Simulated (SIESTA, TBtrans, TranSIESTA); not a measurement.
# Transport through 1 layer of Au in Mo(110), on the host's in-plane sites, first of a series, part 2 of 4

Aim: the trend of the conductance over a series that starts from 1 layer of Au in Mo(110), on the host's in-plane sites. The current runs along the third cell vector; the first and last atoms are layers of the leads.

SIESTA 5.4.2, TranSIESTA 5.4.2 and TBtrans 5.4.2; PBEsol, numerical atomic orbitals (DZP), PseudoDojo norm-conserving files converted to PSML; Green functions with half-infinite leads (the session's first sound run).

So far. Step 2 (The electrode): SIESTA lists orbital radii in bohr. The longest on the lead's atoms, 7.70 bohr, is 4.08 Å, so two such orbitals overlap up to 8.15 Å; the nearest atoms of layers two apart are 11.28 Å apart. The projectors of the pseudopotentials let the Hamiltonian reach a little farther than the overlap. Step 3 (Self-consistent junction, 0 V, 14 atoms, case layers 1): The open region is not held to a fixed charge; it ends 2.6e-4 electron over neutrality, which is small.

### Step 4. T(E) at 0 V, 14 atoms, case layers 1

This step: PBEsol, numerical atomic orbitals (DZP), PseudoDojo norm-conserving files converted to PSML; open system by non-equilibrium Green functions (TBtrans 5.4.2).

With the Hamiltonian fixed, the transmission follows on an energy grid along the real axis; no further self-consistency is needed.

TBT.fdf reads:

```
TS.Voltage 0 eV
%block TBT.k
  16 0 0 0.0
  0 18 0 0.0
  0 0 1 0.0
%endblock TBT.k
%block TBT.Contour.line
  from -1.02 eV to 1.02 eV
  delta 0.04 eV
  method mid-rule
%endblock TBT.Contour.line
TBT.T.Bulk true
TBT.DOS.Gf true
TBT.T.Eig 0
TBT.Elecs.Eta 0.0001 eV
%include DEV.fdf
```

The run is started by

```console
$ OMP_NUM_THREADS=1 mpirun -n 4 tbtrans TBT.fdf > s0.tbt0.out
```

The log of the run:

```text
[set-up: chosen lines alone; mixer, timer, moment and ruler lines and repeats of a warning are left out throughout]
                           *  WELCOME TO TBtrans  *
reinit: Reading from file TBT.fdf
reinit: System Label: DEV
tbt: Number of transport k-points = 146
tbt: Electronic temperature (reference)             =  300.0000 K
tbt: No applied bias
tbt:           >> Electrodes <<
tbt: >> Left
tbt:   Chemical shift                               =    0.000000 eV
tbt:   Electronic temperature                       =  300.000000 K
tbt:   Electrode self-energy imaginary Eta          =  0.1000E-03 eV
tbt: >> Right
tbt:   Chemical shift                               =    0.000000 eV
tbt:   Electronic temperature                       =  300.000000 K
tbt:   Electrode self-energy imaginary Eta          =  0.1000E-03 eV
ts:              >> TBtrans contour <<
 Left principal cell is perfect!
 Right principal cell is perfect!
Region (6): [A]-device
  [ 5 -- 10 ]
  [ 1 -- 4 ]
  [ 5 -- 8 ]
  [ 11 -- 14 ]
  [ 8 -- 10 ]
Region (2): [TRI] device region
tbt: [memory] sum of electrode and sparse: 8.493 MB
tbt: Estimated file size of DEV.TBT.nc: 7.651 MB
[...]
Currents (ensure entire Fermi function window):
Left -> Right, V [V] / I [A]:  0.00000     V /  0.00000     A
Left -> Right, V [V] / P [W]:  0.00000     V /  0.00000     W
```

It took 95 s on 4 MPI ranks of Arm Neoverse V1, shared host; peak memory 0.2 GiB.

This step gave:

* transmission at the Fermi level: 0.4208
* open channels of the lead: 1.124
* conductance: 0.4218 G₀
* conductance per area: 4.63e14 S/m²

One spin. Transmission against energy, zero at the Fermi level:

| energy (eV) | transmission |
| --- | --- |
| -1.000 | 0.460 |
| -0.920 | 0.478 |
| -0.800 | 0.464 |
| -0.720 | 0.435 |
| -0.600 | 0.424 |
| -0.520 | 0.402 |
| -0.440 | 0.409 |
| -0.320 | 0.404 |
| -0.240 | 0.387 |
| -0.160 | 0.414 |
| -0.080 | 0.437 |
| -0.040 | 0.432 |
| 0.000 | 0.421 |
| 0.040 | 0.415 |
| 0.160 | 0.441 |
| 0.240 | 0.451 |
| 0.320 | 0.458 |
| 0.440 | 0.478 |
| 0.520 | 0.468 |
| 0.600 | 0.480 |
| 0.720 | 0.493 |
| 0.800 | 0.518 |
| 0.920 | 0.499 |
| 1.000 | 0.518 |

At the mean Fermi level; k in fractions of b1, b2. Transmission by k, the first 40 of 146 rows:

| k1 | k2 | weight | t |
| --- | --- | --- | --- |
| -0.4375 | -1.74e-17 | 0.006944 | 0.9723 |
| -0.375 | 6.39e-18 | 0.006944 | 0.9805 |
| -0.3125 | -7.11e-18 | 0.006944 | 6.94e-11 |
| -0.25 | -1.96e-18 | 0.006944 | 1.53e-10 |
| -0.1875 | 3.20e-18 | 0.006944 | 0.6978 |
| -0.125 | -9.78e-19 | 0.006944 | 0.3674 |
| -0.0625 | -4.89e-19 | 0.006944 | 0.6404 |
| 0 | 0 | 0.003472 | 0.6353 |
| 0.5 | 3.91e-18 | 0.003472 | 1.215 |
| -0.4375 | 0.05556 | 0.006944 | 1.319 |
| -0.375 | 0.05556 | 0.006944 | 1.013 |
| -0.3125 | 0.05556 | 0.006944 | 4.37e-10 |
| -0.25 | 0.05556 | 0.006944 | 1.14e-8 |
| -0.1875 | 0.05556 | 0.006944 | 2.89e-10 |
| -0.125 | 0.05556 | 0.006944 | 0.4563 |
| -0.0625 | 0.05556 | 0.006944 | 0.1594 |
| 0 | 0.05556 | 0.006944 | 0.6332 |
| 0.0625 | 0.05556 | 0.006944 | 0.6396 |
| 0.125 | 0.05556 | 0.006944 | 0.6571 |
| 0.1875 | 0.05556 | 0.006944 | 0.5275 |
| 0.25 | 0.05556 | 0.006944 | 0.9738 |
| 0.3125 | 0.05556 | 0.006944 | 3.72e-10 |
| 0.375 | 0.05556 | 0.006944 | 1.51e-10 |
| 0.4375 | 0.05556 | 0.006944 | 0.9994 |
| 0.5 | 0.05556 | 0.006944 | 1.033 |
| -0.4375 | 0.1111 | 0.006944 | 1.311 |
| -0.375 | 0.1111 | 0.006944 | 3.53e-8 |
| -0.3125 | 0.1111 | 0.006944 | 8.96e-10 |
| -0.25 | 0.1111 | 0.006944 | 3.58e-9 |
| -0.1875 | 0.1111 | 0.006944 | 1.62e-9 |
| -0.125 | 0.1111 | 0.006944 | 0.1134 |
| -0.0625 | 0.1111 | 0.006944 | 0.5804 |
| 0 | 0.1111 | 0.006944 | 0.2444 |
| 0.0625 | 0.1111 | 0.006944 | 0.1505 |
| 0.125 | 0.1111 | 0.006944 | 0.5839 |
| 0.1875 | 0.1111 | 0.006944 | 0.5353 |
| 0.25 | 0.1111 | 0.006944 | 0.8096 |
| 0.3125 | 0.1111 | 0.006944 | 0.9243 |
| 0.375 | 0.1111 | 0.006944 | 0.2213 |
| 0.4375 | 0.1111 | 0.006944 | 0.02054 |

Mulliken DOS an atom, one spin over height of the atomic layer and energy from the Fermi level.

Ten even steps from '0' (0.11 states/eV) to '9' (0.78 states/eV), each cell a mean:
```
980899
880878
780767
670766
670756
560656
550546
450546
340434
240423
230322
240423
240422
140412
130312
130311
183812
120211
120211
130312
130322
230322
```
Columns: height of the atomic layer (Å) from 10.1 to 21.6; rows upwards: energy from the Fermi level (eV) from -1 to 1.

One spin. Open channels of the lead against energy, zero at the Fermi level:

energy (eV), open channels of the lead and a bar from the least value:
```
   -1.000       1.19 ######
   -0.920       1.21 #######
   -0.880       1.22 #######
   -0.800       1.12 ####
   -0.720       1.09 ###
   -0.640       1.03 #
   -0.600       1.04 ##
   -0.520       0.99 
   -0.440       1.01 #
   -0.360       1.03 #
   -0.320       1.04 ##
   -0.240       0.99 
   -0.160       1.14 #####
   -0.120       1.16 #####
   -0.040       1.14 #####
    0.000       1.12 ####
    0.040       1.09 ###
    0.120       1.09 ###
    0.160       1.26 ########
    0.240       1.36 ############
    0.320       1.49 ################
    0.360       1.52 #################
    0.440       1.55 ##################
    0.520       1.64 ####################
    0.600       1.65 #####################
    0.640       1.69 ######################
    0.720       1.72 #######################
    0.800       1.78 #########################
    0.880       1.86 ###########################
    0.920       1.87 ############################
    1.000       1.94 ##############################
```

One spin; device region. Table of density of states, device by energy, zero at the Fermi level; read off at these points:

| energy (eV) | density of states, device (states/eV) |
| --- | --- |
| -1.000 | 1.58 |
| -0.920 | 1.69 |
| -0.800 | 1.64 |
| -0.720 | 1.47 |
| -0.600 | 1.23 |
| -0.520 | 1.36 |
| -0.480 | 4.21 |
| -0.440 | 1.26 |
| -0.320 | 1.40 |
| -0.240 | 1.54 |
| -0.160 | 1.66 |
| -0.080 | 2.09 |
| -0.040 | 1.80 |
| 0.000 | 1.57 |
| 0.040 | 1.60 |
| 0.160 | 1.87 |
| 0.200 | 2.40 |
| 0.240 | 1.94 |
| 0.320 | 2.38 |
| 0.440 | 2.51 |
| 0.520 | 2.63 |
| 0.600 | 2.83 |
| 0.720 | 3.06 |
| 0.800 | 3.29 |
| 0.920 | 3.59 |
| 1.000 | 3.97 |

The conductance is 0.422 G0. By hand: With G0 = 2e²/h = 77.48 µS, G = 0.422 × 77.48 µS = 32.7 µS, a resistance of 30.6 kΩ a cell. Per area that is a resistance of 0.00216 Ω µm², or 1.35 fΩ m² once the contact resistance of the lead's 1.120 channels (thermal mean) is taken off.

### Step 5. The junction at zero bias, 14 atoms, case layers 2

This step: PBEsol, numerical atomic orbitals (DZP), PseudoDojo norm-conserving files converted to PSML; open system by non-equilibrium Green functions (TranSIESTA 5.4.2).

System of this step: 2 layers of Au in Mo(110), on the host's in-plane sites. The cell holds 14 atoms: 12 Mo and 2 Au. Its edges and angles: a = 3.160 Å, b = 2.737 Å, c = 31.948 Å, α = 90.0°, β = 90.0°, γ = 54.7°. Regions: left electrode layer, 4 atoms (4 Mo); scattering region, 6 atoms (4 Mo and 2 Au); right electrode layer, 4 atoms (4 Mo). The structure's axis is c.

Changed here: layers 2.

DEV.fdf reads:

```
SystemLabel DEV
NumberOfAtoms 14
NumberOfSpecies 2
%block ChemicalSpeciesLabel
  1 42 Mo
  2 79 Au
%endblock ChemicalSpeciesLabel
LatticeConstant 1.0 Ang
%block LatticeVectors
  3.160000 0.000000 0.000000
  1.580000 2.234457 0.000000
  0.000000 0.000000 31.948236
%endblock LatticeVectors
AtomicCoordinatesFormat Ang
%block AtomicCoordinatesAndAtomicSpecies
  0.000000 0.000000 1.117229 1
  1.580000 0.000000 3.351686 1
  0.000000 0.000000 5.586144 1
  1.580000 0.000000 7.820601 1
  0.000000 0.000000 10.055058 1
  1.580000 0.000000 12.289516 1
  0.000000 0.000000 14.690431 2
  1.580000 0.000000 17.257804 2
  0.000000 0.000000 19.658720 1
  1.580000 0.000000 21.893177 1
  0.000000 0.000000 24.127635 1
  1.580000 0.000000 26.362092 1
  0.000000 0.000000 28.596549 1
  1.580000 0.000000 30.831007 1
%endblock AtomicCoordinatesAndAtomicSpecies
XC.Functional GGA
XC.Authors PBEsol
PAO.BasisSize DZP
PAO.EnergyShift 0.01 Ry
PAO.SplitNorm 0.15
Mesh.Cutoff 300 Ry
ElectronicTemperature 300 K
Spin non-polarized
MaxSCFIterations 200
SCF.MustConverge true
SCF.DM.Tolerance 0.002
SCF.H.Tolerance 0.03 eV
TS.SCF.DM.Tolerance 0.0001
TS.SCF.H.Tolerance 2.205e-04 Ry
SCF.Mixer.Method Pulay
SCF.Mixer.Weight 0.05
SCF.Mixer.History 10
WriteMullikenPop 1
%block kgrid.MonkhorstPack
  8 0 0 0.0
  0 10 0 0.0
  0 0 2 0.0
%endblock kgrid.MonkhorstPack
%block TS.Elecs
  Left
  Right
%endblock TS.Elecs
%block TS.Elec.Left
  HS ELEC.TSHS
  DM-init bulk
  chemical-potential Left
  semi-inf-direction -A3
  electrode-position 1
  bulk true
  Eta 0.0001 eV
  Out-of-core true
  tbt.Out-of-core false
%endblock TS.Elec.Left
%block TS.Elec.Right
  HS ELEC.TSHS
  DM-init bulk
  chemical-potential Right
  semi-inf-direction +A3
  electrode-position end -1
  bulk true
  Eta 0.0001 eV
  Out-of-core true
  tbt.Out-of-core false
%endblock TS.Elec.Right
%block TS.ChemPots
  Left
  Right
%endblock TS.ChemPots
%block TS.ChemPot.Left
  mu V/2
  contour.eq
    begin
      C-Left
      T-Left
    end
%endblock TS.ChemPot.Left
%block TS.Contour.C-Left
  part circle
  from -130.0 eV + V/2 to -10 kT + V/2
  points 40
  method g-legendre
%endblock TS.Contour.C-Left
%block TS.Contour.T-Left
  part tail
  from prev to inf
  points 10
  method g-fermi
%endblock TS.Contour.T-Left
%block TS.ChemPot.Right
  mu -V/2
  contour.eq
    begin
      C-Right
      T-Right
    end
%endblock TS.ChemPot.Right
%block TS.Contour.C-Right
  part circle
  from -130.0 eV - V/2 to -10 kT - V/2
  points 40
  method g-legendre
%endblock TS.Contour.C-Right
%block TS.Contour.T-Right
  part tail
  from prev to inf
  points 10
  method g-fermi
%endblock TS.Contour.T-Right
TS.Elecs.Neglect.Principal true
TS.Contours.Eq.Pole 2.5 eV
%block TS.Contours.nEq
  neq
%endblock TS.Contours.nEq
%block TS.Contour.nEq.neq
  part line
  from -|V|/2 - 5 kT to |V|/2 + 5 kT
  delta 0.02 eV
  method mid-rule
%endblock TS.Contour.nEq.neq
Diag.ParallelOverK true
SaveElectrostaticPotential true
DM.UseSaveDM true
SolutionMethod transiesta
TS.Voltage 0 eV
TS.SCF.dQ.Converge false
TS.Contours.nEq.Eta 0.005 eV
```

The run is started by

```console
$ OMP_NUM_THREADS=1 mpirun -n 4 siesta DEV.fdf > s1.scf0.out
```

The log of the run:

```text
[...]
initatomlists: Number of atoms, orbitals, and projectors:     14   266   266
siesta: k-grid: Number of k-points = 93
ts: Voltage                                         =    0.0000 Volts
Attempting to read DM, EDM from TSDE file... Failed...
Attempting to read DM from file... Failed...
InitMesh: MESH = 32 x 30 x 384 = 368640
[...]
iscf     Eharris(eV)        E_KS(eV)     FreeEng(eV)     dDmax    Ef(eV) dHmax(eV)
[...]
ts-scf:   26   -37611.189641   -37611.184182   -37611.184182  0.000274 -4.685378  0.008509
[...]
ts-scf:   28   -37611.183099   -37611.185218   -37611.185218  0.000058 -4.685378  0.004404
ts-q:    93.090    55.078     0.916    55.078     0.916  0.278E-03
ts-scf:   29   -37611.188323   -37611.186781   -37611.186781  0.000043 -4.685378  0.002183
[...]
SCF Convergence by DM+H criterion
max |DM_out - DM_in|         :     0.0000434617
max |H_out - H_in|      (eV) :     0.0021830242
     Q(TS) - Q(dev)          :     0.0002782479
SCF cycle converged after 29 iterations
Total charge                  [Q]  :    206.00028
Excess charge                [dQ]  :  2.78248E-04
siesta:         Total =  -30957.983260
siesta:         Fermi =      -4.685378
Job completed
```

Elapsed: 4.5 min, on 4 MPI ranks; peak memory 1.1 GiB.

The open region is not held to a fixed charge; it ends 2.8e-4 electron over neutrality, which is small.

### Step 6. T(E) at 0 V, 14 atoms, case layers 2

This step: PBEsol, numerical atomic orbitals (DZP), PseudoDojo norm-conserving files converted to PSML; open system by non-equilibrium Green functions (TBtrans 5.4.2).

TBT.fdf is that of step 4.

The run is started by

```console
$ OMP_NUM_THREADS=1 mpirun -n 4 tbtrans TBT.fdf > s1.tbt0.out
```

The log of the run:

```text
[set-up: chosen lines alone; mixer, timer, moment and ruler lines and repeats of a warning are left out throughout]
                           *  WELCOME TO TBtrans  *
reinit: Reading from file TBT.fdf
reinit: System Label: DEV
tbt: Number of transport k-points = 146
tbt: Electronic temperature (reference)             =  300.0000 K
tbt: No applied bias
tbt:           >> Electrodes <<
tbt: >> Left
tbt:   Chemical shift                               =    0.000000 eV
tbt:   Electronic temperature                       =  300.000000 K
[...]
tbt:   Chemical shift                               =    0.000000 eV
tbt:   Electronic temperature                       =  300.000000 K
tbt:   Electrode self-energy imaginary Eta          =  0.1000E-03 eV
ts:              >> TBtrans contour <<
 Left principal cell is perfect!
 Right principal cell is perfect!
Region (6): [A]-device
  [ 5 -- 10 ]
  [ 1 -- 4 ]
  [ 5 -- 7 ]
  [ 11 -- 14 ]
  [ 8 -- 10 ]
Region (3): [TRI] device region
tbt: [memory] sum of electrode and sparse: 8.201 MB
tbt: Estimated file size of DEV.TBT.nc: 7.651 MB
[...]
Currents (ensure entire Fermi function window):
Left -> Right, V [V] / I [A]:  0.00000     V /  0.00000     A
Left -> Right, V [V] / P [W]:  0.00000     V /  0.00000     W
```

Run time: 95 s. Hardware: 4 MPI ranks; peak memory 0.22 GiB.

One spin. Table of transmission by energy, zero at the Fermi level:

energy (eV), transmission and a bar from the least value:
```
   -1.000      0.326 ##################
   -0.960      0.322 #################
   -0.880      0.310 ##############
   -0.840      0.302 ###########
   -0.800      0.293 #########
   -0.720      0.290 ########
   -0.680      0.288 ########
   -0.640      0.278 #####
   -0.560      0.261 #
   -0.520      0.259 
   -0.440      0.270 ###
   -0.400      0.277 #####
   -0.360      0.283 ######
   -0.280      0.275 ####
   -0.240      0.286 #######
   -0.200      0.287 ########
   -0.120      0.277 #####
   -0.080      0.273 ####
   -0.040      0.271 ###
    0.000      0.266 ##
    0.040      0.267 ##
    0.080      0.264 #
    0.120      0.261 #
    0.200      0.295 ##########
    0.240      0.302 ###########
    0.280      0.317 ###############
    0.360      0.324 #################
    0.400      0.326 ##################
    0.440      0.330 ###################
    0.520      0.332 ###################
    0.560      0.348 ########################
    0.640      0.353 #########################
    0.680      0.339 #####################
    0.720      0.342 ######################
    0.800      0.362 ###########################
    0.840      0.372 ##############################
    0.880      0.367 ############################
    0.960      0.360 ###########################
    1.000      0.372 ##############################
```

The conductance is 0.268 G0, 0.64 times that of the case layers 1. Per area that is a resistance of 0.00340 Ω µm², or 2.58 fΩ m² once the contact resistance of the lead's 1.120 channels (thermal mean) is taken off.

### Step 7. Self-consistent junction, 0 V, 16 atoms, case layers 3

This step: PBEsol, numerical atomic orbitals (DZP), PseudoDojo norm-conserving files converted to PSML; open system by non-equilibrium Green functions (TranSIESTA 5.4.2).

System of this step: 3 layers of Au in Mo(110), on the host's in-plane sites. The cell holds 16 atoms: 13 Mo and 3 Au. Cell: a = 3.160 Å, b = 2.737 Å, c = 36.750 Å, α = 90.0°, β = 90.0°, γ = 54.7°. Regions: left electrode layer, 4 atoms (4 Mo); scattering region, 8 atoms (5 Mo and 3 Au); right electrode layer, 4 atoms (4 Mo). The structure's axis is c.

Changed here: layers 3.

DEV.fdf, as its differences from that of step 5:

```diff
@@ -1,3 +1,3 @@
 SystemLabel DEV
-NumberOfAtoms 14
+NumberOfAtoms 16
 NumberOfSpecies 2
@@ -11,3 +11,3 @@
   1.580000 2.234457 0.000000
-  0.000000 0.000000 31.948236
+  0.000000 0.000000 36.750066
 %endblock LatticeVectors
@@ -23,8 +23,10 @@
   1.580000 0.000000 17.257804 2
-  0.000000 0.000000 19.658720 1
-  1.580000 0.000000 21.893177 1
-  0.000000 0.000000 24.127635 1
-  1.580000 0.000000 26.362092 1
-  0.000000 0.000000 28.596549 1
-  1.580000 0.000000 30.831007 1
+  0.000000 0.000000 19.825178 2
+  1.580000 0.000000 22.226093 1
+  0.000000 0.000000 24.460550 1
+  1.580000 0.000000 26.695008 1
+  0.000000 0.000000 28.929465 1
+  1.580000 0.000000 31.163923 1
+  0.000000 0.000000 33.398380 1
+  1.580000 0.000000 35.632838 1
 %endblock AtomicCoordinatesAndAtomicSpecies
```

The run is started by

```console
$ OMP_NUM_THREADS=1 mpirun -n 4 siesta DEV.fdf > s2.scf0.out
```

The log of the run:

```text
[...]
initatomlists: Number of atoms, orbitals, and projectors:     16   304   309
siesta: k-grid: Number of k-points = 93
ts: Voltage                                         =    0.0000 Volts
Attempting to read DM, EDM from TSDE file... Failed...
Attempting to read DM from file... Failed...
InitMesh: MESH = 32 x 30 x 400 = 384000
[...]
iscf     Eharris(eV)        E_KS(eV)     FreeEng(eV)     dDmax    Ef(eV) dHmax(eV)
[...]
ts-scf:   32   -43532.676510   -43532.674697   -43532.674697  0.000037 -4.675233  0.006205
[...]
ts-scf:   34   -43532.675829   -43532.673991   -43532.673991  0.000041 -4.675233  0.007400
ts-q:   126.090    55.078     0.915    55.078     0.917  0.928E-03
ts-scf:   35   -43532.677385   -43532.675650   -43532.675650  0.000038 -4.675233  0.001986
[...]
SCF Convergence by DM+H criterion
max |DM_out - DM_in|         :     0.0000384122
max |H_out - H_in|      (eV) :     0.0019856028
     Q(TS) - Q(dev)          :     0.0009276728
SCF cycle converged after 35 iterations
Total charge                  [Q]  :    239.00093
Excess charge                [dQ]  :  9.27673E-04
siesta:         Total =  -36879.472128
siesta:         Fermi =      -4.675233
Job completed
```

It took 5.8 min on 4 MPI ranks; peak memory 1.1 GiB.

The open region is not held to a fixed charge; it ends 9.3e-4 electron over neutrality, which is small.

(Continued in part 3 of 4.)

[Logs are printed without paths, hosts, clocks, repeated set-up lines and the standing remarks that a program may print on its own settings, such as how far it seeks lower states.]

[Hosts, paths, dates, database ids (printed as entryN), source tags and the programs' standing remarks are cut or masked in the printed files.]

[The hand estimate by Mott's formula is printed only where it lies within 25 % of the full integral.]
